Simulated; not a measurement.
# SbAs (honeycomb monolayer): band gap by G0W0 on PBE, part 2 of 2

How far does one-shot GW move the PBE gap of SbAs (honeycomb monolayer)?

PBE, then G0W0 on it, plane waves, PAW. Known limits of the many-body steps: not at the basis limit; coarse mesh for a sheet; no spin-orbit coupling.

So far. Step 3 (Bands along the symmetry lines): The gap is indirect, with the least direct gap 0.38 eV higher.

### Step 4. One-shot GW

Now the one-shot GW correction: screening in the RPA, then the self-energy of the levels asked for. This step takes PAW set soft_1 files.

This step: G0W0 on PBE, plane waves, PAW; PAW set soft_1.

Input file input.yaml:

```yaml
crystal:
  lattice:
    - [3.8313664449, 0.0, 0.0]
    - [-1.9156832225, 3.3180606725, 0.0]
    - [0.0, 0.0, 26.2]
  atoms:
    - { symbol: As, position: [0.3333333333, 0.6666666667, 0.5289092242] }
    - { symbol: Sb, position: [0.6666666667, 0.3333333333, 0.4710907758] }
  periodic: [true, true, false]
kpoints:
  mp_grid: { grid: [6, 6, 1] }
hamiltonian:
  xc: pbe
  pseudopotentials: { kind: paw, paw: { folder: soft_1 } }
scf:
  occupations: { method: fixed }
  convergence: { dr2_threshold: 1.0e-10 }
gw:
  n_empty_bands: 396
  ecut_chi: 65.0
  qp_bands: [v2, c2]
  qp_kpoints: band_edges
  screening: { model: contour_deformation }
```

Started as:

```
$ dft run input.yaml --threads 4 --pin off --max-ram 17510MiB --backend cpu --events-out ev --progress --plain --runs-dir out
```

Numbers of over 12 decimals in the logs are rounded to 6 here.

The program printed:

```text
[...]
Crystal: 2 atoms, lattice volume = 333.073 Å³
Basis set: ecut = 420 eV, 6519 PW (Γ)
Bands: 19, of which v1, the nominal top of the filled ones, is band 15 counted from 1 (14 counted from 0)
Symmetry: 6 space group operations
[...]
k-points: 7 of 36 (time reversal used)
[...]
SCF iter  12: F=-11340.606527 eV  HF=-11340.606527 eV  |F-HF|=2.18e-11  |Δ(HF+E_count)|=  1.53e-10  Δρ=5.10e-8  dr2=1.10e-11  ethr=1.00e-12  ⟨swp⟩=13.0  Hψ=844  notcnv=0
SCF 1 converged in 12 iterations: F = -11340.606527 eV  dr2 = 1.10e-11
[...]
G₀W₀ screening: q 1/7
[... further progress lines ...]
SCF converged after 12 iterations
Free energy (F): -11340.606527 eV
[...]
Internal energy: -11340.606527 eV  (E = F + TS)
E sigma→0 (E₀):  -11340.606527 eV
Fermi energy:    -5.057924 eV
[...]
--- Band table (eV; the first three rows and the last of 7) ---
  k-point 0: bands = [... 11 lower, -11.8507, -5.7224, -5.0579, -5.0579, -3.2519, -1.7286, -1.7286, -0.6150]
  k-point 1: bands = [... 11 lower, -11.8321, -7.0313, -5.6436, -5.5938, -2.9604, -1.4016 (-1.4015°), -1.2286, -0.1785]
  k-point 2: bands = [... 11 lower, -12.3682, -8.4076, -6.4393, -5.8852, -3.6289, -1.5960, -0.9473, 0.6606]
  k-point 6: bands = [... 11 lower, -13.5409, -9.0105, -7.1591, -6.7952, -3.4075, -1.3629, -0.6556, 2.2658]
  ° read free of the cell's end (the report's vacuum.weakly_bound_levels)
--- G₀W₀: contour deformation, 6 samples at zero and on the imaginary axis and 2 off it, 36 q-points, 396 empty bands' worth ---
  eigenvalues of the whole cell's RPA ε∞ on this k-mesh (on a slab, of 1 + 4πα/V) = 1.1531, 4.0180, 4.0180; static W/v taken at q = 0 is 0.474149
  gw.qp_kpoints: band_edges: 6 of 7 stored k-points solved, in 1 pass; an edge of the gap read off the rows below is read off those points alone
    valence top: of the k-points left out ik 5 came nearest to being solved in a further pass, in band 15 (counted from 1, as in the quasiparticle table): it holds the edge there only if its correction is more favourable than any solved in that band by at least 1.203 eV; those differ by 0.198 eV
    conduction bottom: of the k-points left out ik 5 came nearest to being solved in a further pass, in band 16 (counted from 1, as in the quasiparticle table): it holds the edge there only if its correction is more favourable than any solved in that band by at least 0.797 eV; those differ by 0.198 eV
    ik  band        ε_KS         Σx   Σc(E_QP)       V_xc       Z   E_QP_lin       E_QP  E_QP is
     0    14     -5.0579   -15.6640     0.8284   -14.4369  0.7246    -5.4616    -5.4566  root
     0    15     -5.0579   -15.6640     0.8284   -14.4369  0.7246    -5.4616    -5.4566  root
     0    16     -3.2519    -9.1342    -3.2925   -12.9780  0.7433    -2.6899    -2.7007  root
     0    17     -1.7286    -9.2681    -3.7456   -13.5580  0.7010    -1.1723    -1.1842  root
     1    14     -5.6436   -15.4731     1.0229   -14.0145  0.7194    -6.0860    -6.0792  root
     1    15     -5.5938   -13.5111     1.2502   -11.6647  0.7099    -6.2051    -6.1900  root
     1    16     -2.9604    -8.6892    -3.2656   -12.4339  0.7310    -2.4728    -2.4814  root
     1    17     -1.4016    -8.0124    -3.5364   -12.0351  0.7189    -0.9079    -0.9153  root
     2    14     -6.4393   -15.4785     1.3841   -13.6115  0.7086    -6.9322    -6.9222  root
     2    15     -5.8852   -14.5363     1.2504   -12.7569  0.7068    -6.4262    -6.4142  root
     2    16     -3.6289    -7.9176    -2.9420   -11.2237  0.7370    -3.2605    -3.2648  root
     2    17     -1.5960    -7.0128    -3.6734   -11.0718  0.7118    -1.2047    -1.2104  root
     3    14     -6.7481   -15.5097     1.5301   -13.4807  0.7037    -7.2573    -7.2471  root
     3    15     -6.6039   -14.3191     1.5226   -12.2396  0.6928    -7.1769    -7.1608  root
     3    16     -3.3089    -8.2133    -3.1682   -11.7764  0.7319    -2.9086    -2.9141  root
     3    17     -2.2306    -7.0959    -3.2969   -10.7490  0.7240    -1.8694    -1.8744  root
     4    14     -7.0795   -14.9536     1.5109   -12.9502  0.6990    -7.5845    -7.5720  root
     4    15     -5.5705   -14.3099     1.2038   -12.5603  0.7108    -6.1283    -6.1163  root
     4    16     -2.6141    -8.1484    -3.1785   -11.7468  0.7248    -2.1862    -2.1942  root
     4    17     -1.8808    -8.3948    -3.6375   -12.5248  0.7095    -1.3762    -1.3883  root
     6    14     -7.1591   -15.0947     1.8967   -12.7071  0.6709    -7.6691    -7.6500  root
     6    15     -6.7952   -14.8755     1.6503   -12.6624  0.6923    -7.3727    -7.3580  root
     6    16     -3.4075    -7.3283    -3.0273   -10.7092  0.7309    -3.0497    -3.0539  root
     6    17     -1.3629    -7.3279    -3.7661   -11.5041  0.6899    -0.9481    -0.9528  root
```

It took 4.9 min on 4 threads of Arm Neoverse N1, shared host; peak memory 3.8 GiB.

This step gave:

```yaml
bands_summed: 411
plane_waves_in_the_screening_matrix: 425
q_points_in_the_mesh: 36
g0w0_gap_on_the_mesh: 2.192 eV
k_of_the_valence_top: 0, 0, 0
k_of_the_conduction_bottom: 0, 0.3333, 0
starting_gap_on_the_mesh: 1.429 eV
z_at_the_valence_top: 0.7246
z_at_the_conduction_bottom: 0.7370
least_direct_g0w0_gap_on_the_computed_points: 2.756 eV
```

The gap on the mesh goes from 1.43 eV to 2.19 eV, a correction of +0.76 eV. Between the two edge states, bare exchange in place of the xc potential would open the gap by 4.53 eV, and correlation takes back 3.77 eV.

Limits: finite bands, cutoff and mesh; coarse mesh for a sheet; no spin-orbit coupling. v1 is the top filled band, c1 the lowest empty one. Levels before and after the correction, in eV, zero at the valence-band top of each column:

```
           conduction bottom  valence top
Kohn-Sham               1.43         0.00
     G0W0               2.19         0.00
```

```
                    level  occupation  energy (eV)
Kohn-Sham         Γ v2-v1           2        0.000
Kohn-Sham            Γ c1           0        1.806
Kohn-Sham            Γ c2           0        3.329
Kohn-Sham  (0 0.333 0) v2           2       -1.381
Kohn-Sham  (0 0.333 0) v1           2       -0.827
Kohn-Sham  (0 0.333 0) c1           0        1.429
Kohn-Sham  (0 0.333 0) c2           0        3.462
     G0W0         Γ v2-v1           2        0.000
     G0W0            Γ c1           0        2.756
     G0W0            Γ c2           0        4.272
     G0W0  (0 0.333 0) v2           2       -1.466
     G0W0  (0 0.333 0) v1           2       -0.958
     G0W0  (0 0.333 0) c1           0        2.192
     G0W0  (0 0.333 0) c2           0        4.246
```

The parts of the quasiparticle energy at the two band edges (eV; QP = start + Σx + Σc − Vxc):

```
 run               edge  start      Σx     Σc     Vxc     Z     QP
G0W0        valence top  -5.06  -15.66   0.83  -14.44  0.72  -5.46
G0W0  conduction bottom  -3.63   -7.92  -2.94  -11.22  0.74  -3.26
```

### Step 5. What spin-orbit coupling does to the gap

The many-body steps leave out spin-orbit coupling, so its effect is taken from a two-component run, with twice the bands.

This step: DFT, PBE with spin-orbit coupling, plane waves, PAW; PAW set soft_1.

Input file input.yaml:

```yaml
crystal:
  lattice:
    - [3.8313664449, 0.0, 0.0]
    - [-1.9156832225, 3.3180606725, 0.0]
    - [0.0, 0.0, 26.2]
  atoms:
    - { symbol: As, position: [0.3333333333, 0.6666666667, 0.5289092242] }
    - { symbol: Sb, position: [0.6666666667, 0.3333333333, 0.4710907758] }
  periodic: [true, true, false]
kpoints:
  mp_grid: { grid: [6, 6, 1] }
  band_path:
    path:
      - [0.0, 0.0, 0.0]
      - [0.5, 0.0, 0.0]
      - [0.3333333333, 0.3333333333, 0.0]
      - [0.0, 0.3333333333, 0.0]
    npoints: 1
hamiltonian:
  xc: pbe
  pseudopotentials: { kind: paw_fr, paw: { folder: soft_1 } }
scf:
  occupations: { method: fixed }
  n_extra_bands: 8
magnetization:
  noncollinear: true
  spin_orbit: true
output:
  eigenvalues: true
  forces: true
  stress: true
  write_density: true
  write_potential: true
  elf: true
  volumetric_format: npy
```

The program printed:

```text
[...]
non-collinear run that drives no moment, with spin-orbit: no starting moment large enough to seed its density (crystal.atoms[].spin), no starting occupations that ask for one, no magnetisation constraint and no magnetic field, so the semilocal B_xc is pinned to zero
Crystal: 2 atoms, lattice volume = 333.073 Å³
Basis set: ecut = 420 eV, 6519 PW (Γ), exchange–correlation on 54×54×360 points (8 copies of the dense FFT grid, shifted against one another)
Bands: 38, of which v1, the nominal top of the filled ones, is band 30 counted from 1 (29 counted from 0)
Symmetry: 6 space group operations + 6 with time reversal
[...]
k-points: 7 of 36 (time reversal used)
Projection manifold: j_resolved (fully-relativistic pseudo-atomic orbitals)
[...]
SCF iter   9: F=-11343.141381 eV  HF=-11343.141381 eV  |F-HF|=2.27e-9  |Δ(HF+E_count)|=   2.87e-8  Δρ=1.70e-6  dr2=5.55e-9  dr2_m=0.00e0 (ungated)  ethr=3.33e-10  |M|=0.00e0 ∫|m|=0.00e0 μB  |m|>n=0.0e0 m-floor=0.0e0 τ_xc=0.0e0  ⟨swp⟩=34.3  Hψ=3322  notcnv=0
SCF 1 converged in 9 iterations: F = -11343.141381 eV  dr2 = 5.55e-9
[...]
SCF converged after 9 iterations
Magnetization: |M| = 0.0000 μB,  M = (+0.0000, +0.0000, +0.0000) μB
Absolute magnetization: 0.0000 μB (∫|m|)
  site 0: m = (+0.0000, +0.0000, +0.0000) μB, |m| = 0.0000 μB  (R = 1.11 Å)
  site 1: m = (+0.0000, +0.0000, +0.0000) μB, |m| = 0.0000 μB  (R = 1.11 Å)
Free energy (F): -11343.141381 eV
[...]
Internal energy: -11343.141381 eV  (E = F + TS)
E sigma→0 (E₀):  -11343.141381 eV
Fermi energy:    -4.885399 eV
[...]
--- Forces (eV/Å), atoms counted from 1 ---
  atom   1  As     0.00000000     0.00000000     0.03471104
  atom   2  Sb     0.00000000    -0.00000000    -0.03471277
  max |Σ_I F_I| component: 1.73e-6 eV/Å
--- 2D stress c σ (N/m, compression-positive) ---
        0.614796      -0.000000       0.000000
       -0.000000       0.614796       0.000000
        0.000000       0.000000       0.000000
  P = ½ c Tr σ = 0.6148 N/m
--- Band table (eV; the first three rows and the last of 7) ---
  k-point 0: bands = [... 26 lower, -5.1593, -5.1593, -4.8854, -4.8854, -3.2773, -3.2773, -1.9394 (-1.9394°), -1.9394 (-1.9394°), ... 4 higher]
  k-point 1: bands = [... 26 lower, -5.7923, -5.7326, -5.4755, -5.4702, -2.9939, -2.9644, -1.5132 (-1.5132°), -1.3630 (-1.3630°), ... 4 higher]
  k-point 2: bands = [... 26 lower, -6.4992, -6.4649, -5.8837, -5.8203, -3.6601, -3.5964, -1.6446, -1.5650, ... 4 higher]
  k-point 6: bands = [... 26 lower, -7.2653, -7.0794, -6.8193, -6.7553, -3.4448, -3.3676, -1.4467, -1.2788, ... 4 higher]
  ° read free of the cell's end (the report's vacuum.weakly_bound_levels)
```

Run time: 20 s. Hardware: 4 threads; peak memory 1.3 GiB; 75 s of CPU time.

Numbers from this step:

```
gap                             : 1.225 eV
valence top at                  : Γ
conduction bottom at            : k = (0.000, 0.333, 0.000)
least direct gap                : 1.608 eV
cell height                     : 26.20 Å
thickness between outer atoms   : 1.515 Å
ionisation potential (top face) : 5.055 eV
electron affinity (top face)    : 3.830 eV
```

The gap stands −0.20 eV against PBE.

With spin-orbit coupling the PBE gap goes from 1.429 eV to 1.225 eV, a change of −0.204 eV, read at the same corners and edge points and on the mesh. Added to the G0W0 gap, 2.192 eV, it gives 1.988 eV.

### Step 6. Outcome

```json
{
 "PBE gap": "1.43 eV, indirect",
 "G0W0 gap on the mesh": "2.19 eV, from k = Γ to k = (0.000, 0.333, 0.000)",
 "with the spin-orbit change": "1.99 eV",
 "GW settings": "6×6×1 mesh, 396 empty bands, screening to 65 eV, PAW set soft_1 files",
 "known limits": "not at the basis limit; coarse mesh for a sheet"
}
```

In words: The correction moves the gap on the mesh from 1.43 eV to 2.19 eV (+0.76 eV): the valence edge shifts by −0.40 eV and the conduction edge by +0.36 eV on the run's own scale; in a sheet such absolute shifts are far from their band limit. Z is 0.72 and 0.74 at the edges, as usual for well-defined quasiparticles. The GW step took 4.9 min, about 48 times the 6.1 s of the PBE step. The run is at finite bands, cutoff and mesh; with a second rung (178 bands and 36 eV gave 2.02 eV, 411 bands and 65 eV 2.19 eV), a line in one over the bands estimates the limit at 2.32 eV on this mesh. The mesh in the plane is coarse for a sheet; gap and any exciton binding can still move on denser ones.

[Paths, hosts, dates, memory and timing lines, banners, echoed tables and standing remarks are left out of the program output.]

[Logs are printed without paths, hosts, clocks, repeated set-up lines and the standing remarks that a program may print on its own settings, such as how far it seeks lower states.]

[Runs of the session that timed out or met a known fault of the program may be left out.]

[Cells called generated may have been cut or substituted from an entry of the Crystallography Open Database or the Materials Project.]

[Hosts, paths, dates, database ids (printed as entryN), source tags and the programs' standing remarks are cut or masked in the printed files.]
